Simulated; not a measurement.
# Calculated records

**YAlB in the AlB2 type: Migdal–Eliashberg transition temperature**

Symmetry: P-6m2, No. 187, hexagonal system. The conventional cell has a = 3.776 Å, b = 3.776 Å, c = 4.074 Å, α = 90.00°, β = 90.00°, γ = 120.00°. Nearest to Y lie 6 B at 2.98 Å and 6 Al at 2.98 Å. Nearest to B lie 3 Al at 2.18 Å and 6 Y at 2.98 Å. Nearest to Al lie 3 B at 2.18 Å and 6 Y at 2.98 Å. Farther neighbours are not listed.

```xyz
3
Lattice="3.7762 0.0000 0.0000 -1.8881 3.2703 0.0000 0.0000 0.0000 4.0736" Properties=species:S:1:pos:R:3 pbc="T T T"
Y     0.0000    0.0000    0.0000
B     0.0000    2.1802    2.0368
Al    1.8881    1.0901    2.0368
```

* method: DFT PBE, scalar-relativistic, plane waves, PAW
* program: unnamed code
* settings of one run: cutoff 420 eV, 9×9×8 k-mesh, Methfessel-Paxton occupations, smearing width 0.2 eV, 12×12×12 scattering mesh, 3×3×2 q-mesh
* cost: 9 runs, 14 min in all on 4 threads of Arm Neoverse V1, shared host (the runs of this entry)
* notes: The structure was built from a prototype and need not be the compound’s stable phase. The program’s warnings: eigensolver not converged. The resistivity is not converged: the component that moves most changes by 53 % between the two finest meshes at 300 K. The structure is a hand-built model. By the run’s own test λ is not converged in the fine mesh: it moves by 10 % between the two finest, and by up to 15 % in the other runs. The run’s transport test calls it not converged in the mesh; ρ(300 K) moves by 53 % in the component that moves most. The compound is a prototype filled by a generator; whether it can be made, and whether it orders so, was not tested. μ* is a typed number, phonons are harmonic, and spin fluctuations are left out; at μ* = 0.13 McMillan’s formula turns 1 % in λ into about 6.1 % in Tc.
* meshes: q 3×3×2, k 9×9×8, scattering 12×12×12
* coupling constant λ: 0.450
* log mean phonon energy ħω_log: 23.4 meV
* Allen–Dynes Tc at μ* = 0.1: 2.14 K
* Allen–Dynes Tc at μ* = 0.13: 1.14 K
* anisotropic Eliashberg Tc at μ* = 0.1: 1.91 K
* anisotropic Eliashberg Tc at μ* = 0.13: 1 K

In the last run (PBE, q 3×3×2, k 9×9×8, scattering 12×12×12), with λ = 0.45 and ħω_log = 23.4 meV, Tc at μ* = 0.13 is 1.1 K by McMillan's formula, 1.1 K by Allen and Dynes's and 1 K by the anisotropic Eliashberg equations. Raising μ* from 0.10 to 0.16 lowers the Allen–Dynes value from 2.1 to 0.49 K.

[Logs are printed without paths, hosts, clocks, repeated set-up lines and the standing remarks that a program may print on its own settings, such as how far it seeks lower states.]

[Hosts, paths, dates, database ids (printed as entryN), source tags and the programs' standing remarks are cut or masked in the printed files.]
